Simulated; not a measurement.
**What CsNbS3 (model cell, started as cubic perovskite with Nb in the octahedra) distorts into**

Which phase does CsNbS3 (model cell, started as cubic perovskite with Nb in the octahedra) fall into along its unstable mode, and how much energy does it gain?

Program: an electronic-structure code. Level of theory: DFT PBEsol, scalar-relativistic, plane waves, PAW; PAW set soft_1. Results are calculated unless marked as measured.

This is a report of a sequence of runs, with most program output left out.

The structure was built from a prototype and need not be the compound's stable phase.

## Step 1: Set-up

Symmetry: Pm-3m, No. 221, cubic system. The conventional cell has a = 4.872 Å, b = 4.872 Å, c = 4.872 Å, α = 90.00°, β = 90.00°, γ = 90.00°. Nearest to Cs lie 12 S at 3.45 Å. Nb has 6 S at 2.44 Å nearest. Nearest to S lie 2 Nb at 2.44 Å and 4 Cs at 3.45 Å. Farther neighbours and most contacts between anions are not listed.

## Step 2: The dispersion

The cell comes from relaxations at this level that are not shown. Stability and thermal properties need the whole zone. Linear response on a 2×2×2 q mesh gives force constants as far as a supercell of that size would.

File input.yaml:

```yaml
crystal:
  lattice:
    - [4.8720385137, 0.0, 0.0]
    - [0.0, 4.8720385137, 0.0]
    - [0.0, 0.0, 4.8720385137]
  atoms:
    - { symbol: Cs, position: [0.0, 0.0, 0.0] }
    - { symbol: Nb, position: [0.5, 0.5, 0.5] }
    - { symbol: S, position: [0.5, 0.5, 0.0] }
    - { symbol: S, position: [0.5, 0.0, 0.5] }
    - { symbol: S, position: [0.0, 0.5, 0.5] }
kpoints:
  mp_grid: { grid: [8, 8, 8] }
hamiltonian:
  xc: pbesol
  pseudopotentials: { kind: paw, paw: { folder: soft_1 }, xc_functional: pbe }
scf:
  occupations: { method: methfessel_paxton, width: 0.2 }
output:
  eigenvalues: true
phonons:
  method: dfpt
  qmesh: [2, 2, 2]
  temperatures: { t_max: 1000, t_step: 50 }
  qpath:
    path:
      - [[0.0, 0.0, 0.0], [0.0, 0.5, 0.0], [0.5, 0.5, 0.0], [0.0, 0.0, 0.0], [0.5, 0.5, 0.5], [0.0, 0.5, 0.0]]
      - [[0.5, 0.5, 0.5], [0.5, 0.5, 0.0]]
    npoints: 10
```

Launch:

```bash
$ dft run input.yaml --threads 4 --pin off --max-ram 16384MiB --backend cpu --events-out ev --progress --plain --runs-dir out
```

It took 3.1 min on 4 threads of Arm Neoverse V2, shared host; peak memory 1.3 GiB.

This step gave:

```
volume per atom                                         : 23.13 Å³
gap on the k-mesh                                       : 0 eV
sum-rule residual before enforcement                    : 2.57e-5 eV/Å²
lowest frequency on the path                            : -204.8 cm⁻¹
point group                                             : m-3m
highest frequency on the path or at a solved wavevector : 444.6 cm⁻¹
highest optical mode at the zone centre (no LO-TO term) : 288.4 cm⁻¹
lowest optical zone-centre mode                         : 60.52 cm⁻¹
lowest mode on the q mesh (acoustic modes at Γ apart)   : -204.8 cm⁻¹
```

Frequencies (cm⁻¹) solved at each irreducible wavevector; negative means imaginary. Frequencies by wavevector, by row:

```csv
q in reciprocal lattice units,star,mode 1,mode 2,mode 3,mode 4,mode 13,mode 14,mode 15
0 0 0,1,0,0,0,60.5,288.4,288.4,288.4
0 0 -0.5,3,25.4,25.4,72.7,72.7,277.6,277.6,380.5
0 -0.5 -0.5,3,-37.1,71,71,77.8,223.4,262,417.4
-0.5 -0.5 -0.5,1,-204.8,-204.8,74.5,74.5,219.5,219.5,444.6
```

Interpolated from a 2×2×2 q mesh. The phonon branches at the labelled points (cm⁻¹):

| point | branch 1 | branch 2 | branch 3 | branch 4 | branch 12 | branch 13 | branch 14 | branch 15 |
| --- | --- | --- | --- | --- | --- | --- | --- | --- |
| Γ | 0 | 0 | 0 | 60 | 159 | 288 | 288 | 288 |
| halfway | 31 | 31 | 64 | 64 | 178 | 284 | 284 | 332 |
| X | 25 | 25 | 73 | 73 | 233 | 278 | 278 | 380 |
| halfway | -19 | 69 | 70 | 75 | 216 | 231 | 271 | 401 |
| M | -37 | 71 | 71 | 78 | 223 | 223 | 262 | 417 |
| halfway | 21 | 49 | 70 | 77 | 199 | 249 | 278 | 369 |
| Γ | 0 | 0 | 0 | 60 | 159 | 288 | 288 | 288 |
| halfway | 58 | 58 | 77 | 109 | 199 | 226 | 226 | 402 |
| R | -205 | -205 | 74 | 74 | 220 | 220 | 220 | 445 |
| halfway | 67 | 72 | 74 | 92 | 204 | 210 | 229 | 425 |
| X | 25 | 25 | 73 | 73 | 233 | 278 | 278 | 380 |
| jump to R | -205 | -205 | 74 | 74 | 220 | 220 | 220 | 445 |
| halfway | -132 | 73 | 73 | 76 | 221 | 222 | 222 | 438 |
| M | -37 | 71 | 71 | 78 | 223 | 223 | 262 | 417 |

Symmetry leaves 4 wavevectors to solve. The lowest mode among them, the acoustic zeros apart, lies at q = (-0.5, -0.5, -0.5) and is imaginary, 204.8i cm⁻¹, so the energy falls along it.

## Step 3: The mode frozen in, largest atomic shift 0 Å

The mode followed lies at q = (0, -0.5, -0.5) with frequency 37.1i cm⁻¹, one of the unstable modes though not the softest. At small amplitude the distorted cell has space group no. 129 by a symmetry search on the positions. The undistorted cell that holds it gives the zero of energy on the same k mesh.

System of this step: CsNbS3 (model cell, started as cubic perovskite with Nb in the octahedra). It takes space group Pm-3m (No. 221, cubic). The conventional cell has a = 4.872 Å, b = 4.872 Å, c = 4.872 Å, α = 90.00°, β = 90.00°, γ = 90.00°. Nearest to Cs lie 12 S at 3.45 Å. Nearest to Nb lie 6 S at 2.44 Å. S has 2 Nb at 2.44 Å and 4 Cs at 3.45 Å nearest. Nearest to S lie 2 Nb at 2.44 Å and 4 Cs at 3.45 Å. Farther neighbours and most contacts between anions are not listed.

File input.yaml:

```yaml
crystal:
  lattice:
    - [-4.8720385137, 0.0, 0.0]
    - [0.0, -4.8720385137, -4.8720385137]
    - [0.0, -4.8720385137, 4.8720385137]
  atoms:
    - { symbol: Cs, position: [0.0, 0.5, 0.5] }
    - { symbol: Cs, position: [0.0, 0.0, 0.0] }
    - { symbol: Nb, position: [0.5, 0.0, 0.5] }
    - { symbol: Nb, position: [0.5, 0.5, 0.0] }
    - { symbol: S, position: [0.5, 0.25, 0.25] }
    - { symbol: S, position: [0.5, 0.75, 0.75] }
    - { symbol: S, position: [0.5, 0.25, 0.75] }
    - { symbol: S, position: [0.5, 0.75, 0.25] }
    - { symbol: S, position: [0.0, 0.0, 0.5] }
    - { symbol: S, position: [0.0, 0.5, 0.0] }
kpoints:
  mp_grid: { grid: [8, 6, 6] }
hamiltonian:
  xc: pbesol
  pseudopotentials: { kind: paw, paw: { folder: soft_1 }, xc_functional: pbe }
scf:
  occupations: { method: methfessel_paxton, width: 0.2 }
output:
  forces: true
  stress: true
  eigenvalues: true
```

Run time: 9.7 s. Hardware: 4 threads; peak memory 0.85 GiB; 38 s of CPU time.

This step gave:

```yaml
pressure: -0.03172 GPa
energy_from_the_undistorted_cell: 0 meV/atom
```

The run ends at a pressure of -0.03 GPa.

## Step 4: The mode frozen in, largest atomic shift 0.04 Å

The atoms are moved along the unstable eigenvector, the largest shift by 0.04 Å, with the cell fixed.

input.yaml, the sections that differ from step 3:

```yaml
crystal:
  lattice:
    - [-4.8720385137, 0.0, 0.0]
    - [0.0, -4.8720385137, -4.8720385137]
    - [0.0, -4.8720385137, 4.8720385137]
  atoms:
    - { symbol: Cs, position: [0.0, 0.5, 0.5] }
    - { symbol: Cs, position: [0.0, 0.0, 0.0] }
    - { symbol: Nb, position: [0.5082101157, 0.0, 0.5] }
    - { symbol: Nb, position: [0.4917898843, 0.5, 0.0] }
    - { symbol: S, position: [0.5, 0.25, 0.25] }
    - { symbol: S, position: [0.5, 0.75, 0.75] }
    - { symbol: S, position: [0.5, 0.25, 0.75] }
    - { symbol: S, position: [0.5, 0.75, 0.25] }
    - { symbol: S, position: [0.0013711877, 0.0, 0.5] }
    - { symbol: S, position: [-0.0013711877, 0.5, 0.0] }
# kpoints, hamiltonian, scf, output: as in step 3
```

Wall time 10 s (4 threads); peak memory 0.86 GiB; 39 s of CPU time.

Numbers from this step:

| Property | Result |
| --- | --- |
| pressure | -0.002030 GPa |
| energy from the undistorted cell | -0.012 meV/atom |

The energy, extrapolated to zero smearing, is -0.01 meV/atom against the undistorted cell.

The run ends at a pressure of 0.00 GPa, with forces up to 0.013 eV/Å.

## Step 5: Energy along the mode, all amplitudes (two of the runs are shown above)

An imaginary frequency means negative curvature, so the energy should fall and then rise again as anharmonic terms take over.

Numbers from this step:

| Property | Result |
| --- | --- |
| depth at the lowest point sampled | 0.012 meV/atom |
| largest atomic shift at that point | 0.04 Å |

Energy from the parent against largest atomic shift:

```
largest atomic shift (Å)  energy from the parent (meV/atom)
                   0.000                                  0
                   0.040                             -0.012
                   0.080                              0.014
                   0.140                              0.537
                   0.220                               3.94
                   0.320                               19.7
```

Displacement at unit largest shift by atom:

```
atom  x (Å)  y (Å)  z (Å)  size
 Cs1   0.00   0.00   0.00  0.00
 Cs2   0.00   0.00   0.00  0.00
 Nb3  -1.00   0.00   0.00  1.00
 Nb4   1.00   0.00   0.00  1.00
  S5   0.00   0.00   0.00  0.00
  S6   0.00   0.00   0.00  0.00
  S7   0.00   0.00   0.00  0.00
  S8   0.00   0.00   0.00  0.00
  S9  -0.17   0.00   0.00  0.17
 S10   0.17   0.00   0.00  0.17
```

## Step 6: The phases reached

The phases reached along the modes that were followed are set side by side.

Energies are those of the first relaxation, on the mesh of the frozen mode; space group, volume and gap are those of the last relaxation. Phases, by row:

| mode frozen in | space group | energy from parent (meV/atom) | volume (Å³/atom) | gap on mesh (eV) | lowest zone-centre optical mode (cm⁻¹) | largest shift (Å) |
| --- | --- | --- | --- | --- | --- | --- |
| parent | Pm-3m | 0 | 23.13 | 0 | – | – |
| q = (-0.5, -0.5, -0.5), 205i cm⁻¹ | I4/mmm | -2 | 23.2 | 0.071 | -98.4 | 0.071 |
| q = (-0.5, -0.5, -0.5), 205i cm⁻¹ | I4/mcm | -2.14 | 23.21 | 0.229 | 74.1 | 0.064 |
| q = (-0.5, -0.5, -0.5), 205i cm⁻¹ | I4/mcm | -2.14 | 23.21 | 0.229 | 74.1 | 0.064 |

## Step 7: Results

| Item | Value |
| --- | --- |
| unstable mode of the parent | q = (0, -0.5, -0.5), 37i cm⁻¹ |
| depth at the lowest point sampled | 0.012 meV/atom |
| largest atomic shift at that point | 0.04 Å |

Freezing this pattern in gains under 0.02 meV/atom on the steps tried, so the total energies do not bear out the 37i cm⁻¹ of the response run; the cause was not traced in these runs. With no gap, or one that is small against the smearing, the frequencies hang on the k mesh and the smearing, most of all near Kohn anomalies. Spin-orbit coupling is left out, which can matter for the heavy elements here. The PAW files were made for PBE and serve the other functionals too. A phonon run warned that its eigensolver left some bands unconverged in a pass. The starting cell was built on a prototype and not taken from a measurement, so the phase need not exist. These are harmonic frequencies at zero temperature: anharmonic shifts, linewidths and thermal expansion are left out.

[Logs are printed without paths, hosts, clocks, repeated set-up lines and the standing remarks that a program may print on its own settings, such as how far it seeks lower states.]

[Hosts, paths, dates, database ids (printed as entryN), source tags and the programs' standing remarks are cut or masked in the printed files.]
